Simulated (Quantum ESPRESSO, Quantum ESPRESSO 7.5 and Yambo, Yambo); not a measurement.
# Excitons of BP (honeycomb monolayer): kernels and approximations

Aim: the absorption spectrum of BP (honeycomb monolayer) with electron-hole interaction, and what each part of the kernel does.

Main program and level: Quantum ESPRESSO 7.5 and Yambo 5.3.0; PBE and many-body steps on it, plane waves.

**1. The structure**

The cell holds 2 atoms: 1 B and 1 P. Its edges and angles: a = 3.213 Å, b = 3.213 Å, c = 14.000 Å, α = 90.0°, β = 90.0°, γ = 120.0°. Vacuum lies along c.

The structure was relaxed with PBE. The runs that relaxed it are not among those shown.

**2. Empty states on the mesh, 9×9×1 mesh, 119 bands**

This step: Quantum ESPRESSO 7.5; DFT, PBE, plane waves, norm-conserving pseudopotentials.

The sums over transitions need many empty states on a uniform mesh; this step solves for them.

File pw.in:

```
&control
  calculation = 'nscf'
  prefix = 'x'
  outdir = 'o'
  pseudo_dir = 'pseudo'
/
&system
  ibrav = 0
  nat = 2
  ntyp = 2
  ecutwfc = 68.0
  nbnd = 119
  force_symmorphic = .true.
/
&electrons
  conv_thr = 1e-9
  electron_maxstep = 80
  diago_full_acc = .true.
  diago_thr_init = 5e-6
/
ATOMIC_SPECIES
  B 10.81 B.upf
  P 30.974 P.upf
CELL_PARAMETERS angstrom
  3.2130031113 0.0000000002 0.0000000000
  -1.6065015558 2.7825423167 0.0000000000
  0.0000000000 0.0000000000 14.0000000000
ATOMIC_POSITIONS crystal
  B 0.3333333333 0.6666666667 0.5000000000
  P 0.6666666667 0.3333333333 0.5000000000
K_POINTS automatic
  9 9 1 0 0 0
```

On the command line:

```sh
$ OMP_NUM_THREADS=1 mpirun -n 4 pw.x -nk 4 -in pw.in > pw.out
```

Output:

```text
Program PWSCF v.7.5 starts

     This program is part of the open-source Quantum ESPRESSO suite
     for quantum simulation of materials; please cite
         "P. Giannozzi et al., J. Phys.:Condens. Matter 21 395502 (2009);
         "P. Giannozzi et al., J. Phys.:Condens. Matter 29 465901 (2017);
         "P. Giannozzi et al., J. Chem. Phys. 152 154105 (2020);
     in publications or presentations arising from this work. More details at

     Atomic positions and unit cell read from directory:
     o/x.save/

     Message from routine setup:
[...]
35.4593  36.0208  36.1008  36.1875  36.9991  37.3555  37.8999  38.4326
     [... 3 further rows ...]
    49.3647  49.3805  49.7458  50.0504  50.3888  51.1778  51.2360  51.3789
    51.5221  51.7992  52.3048  52.3546  52.5098  53.0634  53.2523

          k =-0.0000 0.3849 0.0000 (  7982 PWs)   bands (ev):

     [... further k-points ...]

     highest occupied, lowest unoccupied level (ev):    -2.4907   -1.5921

     XML data file, pseudopotentials, collected wavefunctions

=------------------------------------------------------------------------------=
   JOB DONE.
=------------------------------------------------------------------------------=
```

Run time: 23 s. Hardware: 4 MPI ranks of Arm Neoverse V1, shared host; peak memory 0.6 GiB.

This step gave:

- gap: 0.8986 eV
- k of the valence top: 0.3333, 0.3333, 0
- k of the conduction bottom: 0.3333, 0.3333, 0
- least direct gap: 0.8986 eV
- k points computed: 12
- lowest point of the top converged band, above the valence top: 53.8426 eV

On this mesh the gap is 0.899 eV.

The density comes from a self-consistent run that is not shown.

**3. Conversion and set-up**

This step: Yambo 5.3.0; conversion and set-up on PBE, plane waves, norm-conserving pseudopotentials.

The states are converted to the many-body program's format and the q mesh is built.

On the command line:

```sh
$ (cd o/x.save; p2y > p2y.log; mv SAVE ../..); yambo > setup.log
```

Output:

```text
 Yambo, version 5.3.0

 [02] CORE Variables Setup
 =========================

  [02.01] Unit cells
  ==================

  Cell kind             :  HCP
  Atoms in the cell     :  B  P
  number of B  atoms    :  1
  number of P  atoms    :  1

  List of atomic masses
  Mass of B     :  10.81000
  Mass of P     :  30.97400

  List of atomic coordinates    : [cc]
  B1       : -0.49256E-09   3.5055       13.228      order 1
  P1       :   3.03585   1.75275  13.22808  order 2

  Alat factors          :   6.07170   5.25824  26.45617 [a.u.]
  Direct lattice volume :  844.6515 [a.u.]
[...]
K/Q-points units:
 rlu = crystal or reduced units; cc = cartesian coordinates; iku = interal k-units

 Q [ 1]         [rlu]:  0.000000  0.000000  0.000000
 Q [ 2]         [rlu]:  0.21098E-17  0.11111       0.0000
 Q [ 3]         [rlu]:  0.42196E-17  0.22222       0.0000
[...]
Q [ 8]         [rlu]:  0.111111  0.333333  0.000000
 Q [ 9]         [rlu]:  0.111111  0.444444  0.000000
 Q [10]         [rlu]:  0.222222  0.222222  0.000000
 Q [11]         [rlu]:  0.222222  0.333333  0.000000
 Q [12]         [rlu]:  0.333333  0.333333  0.000000

  [03.01] X indexes
  =================

   [03.01.01] Sigma indexes
   ========================

 [06] Game Over & Game summary
```

**4. Screening and self-energy, 9×9×1 mesh, 119 bands, screening to 176.9 eV**

G0W0 replaces the xc potential by the self-energy, built once from these orbitals. Only a window of levels is corrected, while the sums run over the empty bands that the input names.

This step: G0W0 on PBE, plane waves, norm-conserving pseudopotentials.

File gw1.in:

```
HF_and_locXC
gw0
dyson
ppa
em1d
rim_cut
rim_w
RandQpts= 3000000
RandGvec= 100 RL
CUTGeo= "slab z"
RandGvecW= 9 RL
EXXRLvcs= 68 Ry
VXCRLvcs= 272 Ry
Chimod= "HARTREE"
% BndsRnXp
 1 | 119 |
%
NGsBlkXp= 13 Ry
% LongDrXp
 1 | 1 | 0 |
%
% GbndRnge
 1 | 119 |
%
DysSolver= "n"
ExtendOut
PPAPntXp= 27.21138 eV
% QPkrange
 1 | 12 | 3 | 7 |
%
```

On the command line:

```sh
$ OMP_NUM_THREADS=1 mpirun -n 4 yambo -F gw1.in -J gw1 -C gw1 > gw1.log
```

Output:

```text
 Yambo, version 5.3.0

 [02] CORE Variables Setup
 =========================

  [... cell, symmetries and grids as in the set-up ...]

  [02.05] Energies & Occupations
  ==============================

  [X] === General ===
  [X] Electronic Temperature                        :  0.000000  0.000000 [eV K]
  [X] Bosonic    Temperature                        :  0.000000  0.000000 [eV K]
  [X] Finite Temperature mode                       : no
  [X] El. density                                   :  0.63916E+23 [cm-3]
[...]
Sc bands terminator                              : no
  Sx RL components                                 :   7923

  QP @ state[ 1 ] K range                          :   1  12
  QP @ state[ 1 ] b range                          :   3   7
  GF energies kind                                 : Perdew, Burke & Ernzerhof(X)+Perdew, Burke & Ernzerhof(C)
  GF WF`s kind                                     : Perdew, Burke & Ernzerhof(X)+Perdew, Burke & Ernzerhof(C)
  Xs energies kind                                 : Perdew, Burke & Ernzerhof(X)+Perdew, Burke & Ernzerhof(C)
  Xs WF`s kind                                     : Perdew, Burke & Ernzerhof(X)+Perdew, Burke & Ernzerhof(C)

 [14] Game Over & Game summary
```

Numbers from this step:

- G0W0 gap on the mesh: 1.922 eV
- starting gap on the mesh: 0.8986 eV
- k of the valence top: 0.3333, 0.3333, 0
- k of the conduction bottom: 0.3333, 0.3333, 0
- least direct G0W0 gap on the computed points: 1.922 eV

The gap on the mesh goes from 0.90 eV to 1.92 eV, a correction of +1.02 eV.

The gap opens by 1.024 eV; the next steps shift the empty bands rigidly by 1.024 eV.

**5. Excitons**

Light makes an electron and a hole together. The Bethe-Salpeter equation adds their screened attraction and their exchange, in a window of bands around the gap.

This step: Bethe-Salpeter equation on PBE with a scissors shift, plane waves, norm-conserving pseudopotentials.

File bse2.in:

```
optics
bss
bse
em1s
dipoles
rim_cut
rim_w
RandQpts= 3000000
RandGvec= 100 RL
CUTGeo= "slab z"
RandGvecW= 9 RL
Chimod= "HARTREE"
BSKmod= "SEX"
BSEmod= "resonant"
BSSmod= "d"
BSENGexx= 30 Ry
BSENGBlk= 6 Ry
% BSEQptR
 1 | 1 |
%
% BSEBands
 2 | 7 |
%
% BEnRange
 0 | 7 | eV
%
% BDmRange
 0.1 | 0.1 | eV
%
BEnSteps= 141
% BLongDir
 1 | 0 | 0 |
%
% BndsRnXs
 1 | 57 |
%
NGsBlkXs= 6 Ry
% LongDrXs
 1 | 1 | 0 |
%
% KfnQP_E
 1.024 | 1.0 | 1.0 |
%
WRbsWF
```

On the command line:

```sh
$ OMP_NUM_THREADS=1 mpirun -n 4 yambo -F bse2.in -J bse2 -C bse2 > bse2.log
```

Output:

```text
 Yambo, version 5.3.0

 [02] CORE Variables Setup
 =========================

  [... cell, symmetries and grids as in the set-up ...]

  [02.05] Energies & Occupations
  ==============================

  [X] === General ===
  [X] Electronic Temperature                        :  0.000000  0.000000 [eV K]
  [X] Bosonic    Temperature                        :  0.000000  0.000000 [eV K]
  [X] Finite Temperature mode                       : no
  [X] El. density                                   :  0.63916E+23 [cm-3]
  [X] Fermi Level                                   : -2.490705 [eV]

  [X] === Gaps and Widths ===
  [X] Conduction Band Min                           :  0.898596 [eV]
  [X] Valence Band Max                              :  0.000000 [eV]
  [X] Filled Bands                                  :   4
  [X] Empty Bands                                   :    5  119
  [X] Direct Gap                                    :  0.898596 [eV]
  [X] Direct Gap localized at k                     :  12
  [X] Indirect Gap                                  :  0.898596 [eV]
  [X] Indirect Gap between kpts                     :  12  12
  [X] Last valence band width                       :  2.750236 [eV]
  [X] 1st conduction band width                     :  3.404645 [eV]

 [03] Transferred momenta grid and indexing
 ==========================================

 [BZ sampling] Q-grid is User defined and/or read from the database

 IBZ Q-points                                      :  12
 BZ  Q-points                                      :   81

 K/Q-points units:
 rlu = crystal or reduced units; cc = cartesian coordinates; iku = interal k-units

 Q [ 1]         [rlu]:  0.000000  0.000000  0.000000
 Q [ 2]         [rlu]:  0.21098E-17  0.11111       0.0000
 Q [ 3]         [rlu]:  0.42196E-17  0.22222       0.0000
 Q [ 4]         [rlu]:  0.63294E-17  0.33333       0.0000
 Q [ 5]         [rlu]:  0.84392E-17  0.44444       0.0000
 Q [ 6]         [rlu]:  0.111111  0.111111  0.000000
 Q [ 7]         [rlu]:  0.111111  0.222222  0.000000
 Q [ 8]         [rlu]:  0.111111  0.333333  0.000000
 Q [ 9]         [rlu]:  0.111111  0.444444  0.000000
 Q [10]         [rlu]:  0.222222  0.222222  0.000000
 Q [11]         [rlu]:  0.222222  0.333333  0.000000
 Q [12]         [rlu]:  0.333333  0.333333  0.000000

  [03.01] X + BSE indexes
  =======================

   [03.01.01] Sigma indexes
   ========================

 [04] Coloumb potential Random Integration (RIM)
 ===============================================

 Performing RIM of v_slab

  [04.01] RIM initialization
  ==========================

  * Diagonal components only detected *

  8 x (sBL volume)        :  0.029005 [a.u.]
  sBZ random points       :  3000000
  Points outside the sBZ  :  24001124
  RL volume               :  0.293672 [a.u.]
  Integrated volume       :  0.293658 [a.u.]

  [04.02] RIM integrals
  =====================

  Gamma point sphere radius             :  0.031175 [a.u.]
  Points outside the sphere             :  2398760
  [Int_sBZ(q=0) 1/q^2]*(Vol_sBZ)^(-1/3) =:  7.241914
                                 should be <:  7.795600

  Summary of Coulomb integrals for non-metallic bands |Q|[au] RIM/Bare

  Q [1] 0.100000E-4 0.928975 * Q [2] 0.132769 0.899213
  Q [6] 0.229963 0.987876 * Q [3] 0.265538 0.999048
  Q [7] 0.351274 1.008890 * Q [4] 0.398307 1.009723
  Q [10] 0.459925 1.009142 * Q [8] 0.478705 1.008838
  Q [5] 0.531076 1.007832 * Q [11] 0.578727 1.006894
  Q [9] 0.608424 1.006371 * Q [12] 0.689888 1.005094
  Non-periodic chartesian directions : none
  Optical renormalization            :  26.45617 [au]
  Polarizability dimension           : length

 [05] Coloumb potential CutOffslab
 =================================

 Cut directionsZ
 Slab Cutoff:Z
 Symmetry test passed : yes

 [06] External/Internal QP corrections
 =====================================

 [QP_apply] Action to be applied: USER defined scissor

  [06.01]  QP corrections report
  ==============================

  [K+QP] === General ===
[...]
[WR./bse2//ndb.em1s]------------------------------------------------------------
  Brillouin Zone Q/K grids (IBZ/BZ)                :   12   81   12   81
  RL vectors                                       :  10053 [WF]
  Coulomb cutoff potential                         : slab z
  Electronic Temperature                           :  0.000000 [K]
  Bosonic    Temperature                           :  0.000000 [K]
  Static diel. fun.  energies                      : Perdew, Burke & Ernzerhof(X)+Perdew, Burke & Ernzerhof(C)
  wavefunctions                                    : Perdew, Burke & Ernzerhof(X)+Perdew, Burke & Ernzerhof(C)
  Global Gauge                                     : length
  X matrix size                                    :  243
  X band range                                     :    1   57
  X e/h energy range                               : -1.000000 -1.000000 [eV]
  X Time ordering                                  : T
  X Hxc Kernel                                     : HARTREE
  X Drude frequency                                :  0.000000  0.000000
  X poles                                          :  100.0000 [o/o]
  RL vectors in the sum                            :  10053
  [r,Vnl] included                                 : yes
  Field direction                                  :  0.707107E-5  0.707107E-5   0.00000
  BZ energy Double Grid                            : no
  BZ energy DbGd points                            : 0
  BZ Q point size factor                           : -1.000000
  X Optical Averaged directions                    : none

 [09] Bethe Salpeter Equation driver
 ===================================

 [WARNING] Coulomb cutoff at q=0. Default/Suggested Lkind= bar

  [09.01] Bethe Salpeter Equation @q1
  ===================================

   [09.01.01] Transition pre-analysis @q1
   ======================================

   [09.01.02] Transition Groups build-up @q1
   =========================================

   [BSK] Transition groups (total):  24
   [BSK] Size (resonant):   729
   [BSK]         (total):   729
   [BSK] N. of matrices :  1

   [09.01.03] Loading Dipoles @q1
   ==============================

   [09.01.04] Independent Particles properties @q1
   ===============================================

   Optical renormalization       :  26.45617 [a.u.]
   Polarizability dimension      : length

   ==========================================================

   [BSE] Exchange components :  2363
   [BSE] Correlation components :   243   715

    [09.01.05.01] RIM-W interpolation
    =================================

    [WARNING] RIM-W works only for 2D semiconductors with slab cutoff
    Found compatible q grid: 2D
    q_min[ 1 ]:  0.11111      0.63699E-12   0.0000     [rlu]
     0.111111  0.055556  0.000000 [iku]
    q_min[ 2 ]:  0.21098E-17  0.11111       0.0000     [rlu]
    -0.79863E-11  0.11111       0.0000     [iku]
    G-vectors :   9
    G-vectors loaded:   61
    Number of interpolated frequencies:  1

    Evaluating coefficients q = 0

    [09.01.05.02] RIM-W integrals
    =============================

    8 x (sBL volume)        :  0.029005 [a.u.]
    sBZ random points       :  3000000
    Points outside the sBZ  :  24001124
    RL volume               :  0.293672 [a.u.]
    Integrated volume       :  0.293658 [a.u.]

    [09.01.05.03] RIM integrals
    ===========================

    Comparison between head Wc = W - v averages: < Wc > [au] RIM-W/RIM

     < -Wc [Q = 1] > 0.282730E-1 0.454553E-4 * < -Wc [Q = 2] > 0.004783 0.004662
     < -Wc [Q = 3] > 0.946768E-3 0.928226E-3 * < -Wc [Q = 4] > 0.323560E-3 0.319825E-3
     < -Wc [Q = 5] > 0.145487E-3 0.144391E-3 * < -Wc [Q = 6] > 0.001358 0.001325
     < -Wc [Q = 7] > 0.452483E-3 0.446034E-3 * < -Wc [Q = 8] > 0.194471E-3 0.192810E-3
     < -Wc [Q = 9] > 0.989491E-4 0.983941E-4 * < -Wc [Q = 10] > 0.216533E-3 0.214483E-3
     < -Wc [Q = 11] > 0.114196E-3 0.113527E-3 * < -Wc [Q = 12] > 0.691900E-4 0.689105E-4

    Comparison between head Wc = W - v averages: < Wc > [au] RIM-W/RIM

     < -Wc [G = 1,G`=0] > 0.282730E-1 0.454553E-4 * < -Wc [G = 2,G`=0] >-0.001299 0.000000
     < -Wc [G = 3,G`=0] >-0.001299      NaN * < -Wc [G = 4,G`=0] > 0.732095E-4  0.00000
     < -Wc [G = 5,G`=0] > 0.732095E-4  0.00000 * < -Wc [G = 6,G`=0] >-0.281026E-4  0.00000
     < -Wc [G = 7,G`=0] >-0.281026E-4  0.00000 * < -Wc [G = 8,G`=0] >-0.355423E-5  0.00000
     < -Wc [G = 9,G`=0] >-0.355423E-5  0.00000

    [09.01.05.04] Screened interaction header I/O
    =============================================

    [09.01.05.05] Main kernel loop
    ==============================

    [09.01.05.06] Wave-Function Phases
    ==================================

    [BSE] WF phases found       :  85.18519 [o/o]

   [09.01.06] BSE solver(s) @q1
   ============================

   [09.01.07] Diago Solver @q1
   ===========================

 [12] Game Over & Game summary
```

This step gave:

```
transitions in the window                                      : 729
direct gap of the transition levels                            : 1.923 eV
lowest state                                                   : 1.112 eV
first strong exciton (over a fiftieth of the strongest listed) : 1.112 eV
binding of the lowest state below the direct gap               : 0.8107 eV
```

The lowest state lies at 1.112 eV, 0.811 eV under the direct gap.

Lines within 3 meV are set at the lowest of them, and the highest group, which the list may cut short, is left out. Lines of the exciton spectrum (strongest = 100):

| position (eV) | lines merged | strength, relative |
| --- | --- | --- |
| 1.112 | 2 | 100 |
| 2.377 | 2 | 78 |
| 2.421 | 1 | 0.0 |
| 2.496 | 2 | 12 |
| 2.536 | 2 | 0.1 |
| 2.591 | 3 | 1.5 |
| 2.604 | 2 | 0.0 |
| 2.627 | 2 | 0.9 |
| 2.635 | 1 | 0.0 |
| 2.642 | 2 | 0.0 |
| 2.656 | 1 | 0.0 |
| 3.295 | 2 | 9.3 |
| 3.353 | 1 | 0.0 |

The Im polarisability of the sheet has structure finer than the step of the table below, so its rows give means over 0.2 eV, whole bins alone (the curve runs from 0 to 7 eV). Peaks (eV: height): BSE 1.10: 40.2, 2.40: 33.0, 6.35: 32.6; no electron-hole interaction 1.90: 33.7, 3.35: 35.2, 4.15: 8.01.

Sheet polarisability (bohr); field along x; broadening 0.1 eV; transition window only. Limits: finite bands, cutoff and mesh; exciton not shown settled in the k mesh. Table of Im polarisability of the sheet by photon energy; means over each step:

| photon energy (eV) | BSE | no electron-hole interaction |
| --- | --- | --- |
| 0.2 | 0.583 | 0.171 |
| 0.4 | 0.914 | 0.210 |
| 0.6 | 1.69 | 0.267 |
| 0.8 | 4.32 | 0.355 |
| 1.0 | 20.7 | 0.501 |
| 1.2 | 24.4 | 0.776 |
| 1.4 | 5.26 | 1.41 |
| 1.6 | 2.34 | 3.52 |
| 1.8 | 1.96 | 16.6 |
| 2.0 | 3.01 | 22.5 |
| 2.2 | 10.1 | 4.86 |
| 2.4 | 27.3 | 2.00 |
| 2.6 | 9.78 | 1.46 |
| 2.8 | 2.88 | 1.70 |
| 3.0 | 1.66 | 3.26 |
| 3.2 | 2.88 | 13.0 |
| 3.4 | 2.53 | 26.6 |
| 3.6 | 0.817 | 6.59 |
| 3.8 | 0.512 | 2.72 |
| 4.0 | 0.454 | 4.38 |
| 4.2 | 0.672 | 5.65 |
| 4.4 | 1.48 | 1.52 |
| 4.6 | 0.663 | 0.772 |
| 4.8 | 0.426 | 0.639 |
| 5.0 | 0.479 | 0.998 |
| 5.2 | 0.490 | 2.83 |
| 5.4 | 0.625 | 1.25 |
| 5.6 | 0.999 | 0.602 |
| 5.8 | 1.77 | 0.742 |
| 6.0 | 4.91 | 0.457 |
| 6.2 | 18.0 | 0.403 |
| 6.4 | 24.1 | 0.482 |
| 6.6 | 6.97 | 0.667 |
| 6.8 | 2.54 | 1.28 |

[end of part 1 of 4]

[Paths, hosts, dates, memory and timing lines, banners, echoed tables and standing remarks are left out of the program output.]

[Logs are printed without paths, hosts, clocks, repeated set-up lines and the standing remarks that a program may print on its own settings, such as how far it seeks lower states.]

[Runs of the session that timed out or met a known fault of the program may be left out.]

[Hosts, paths, dates, database ids (printed as entryN), source tags and the programs' standing remarks are cut or masked in the printed files.]
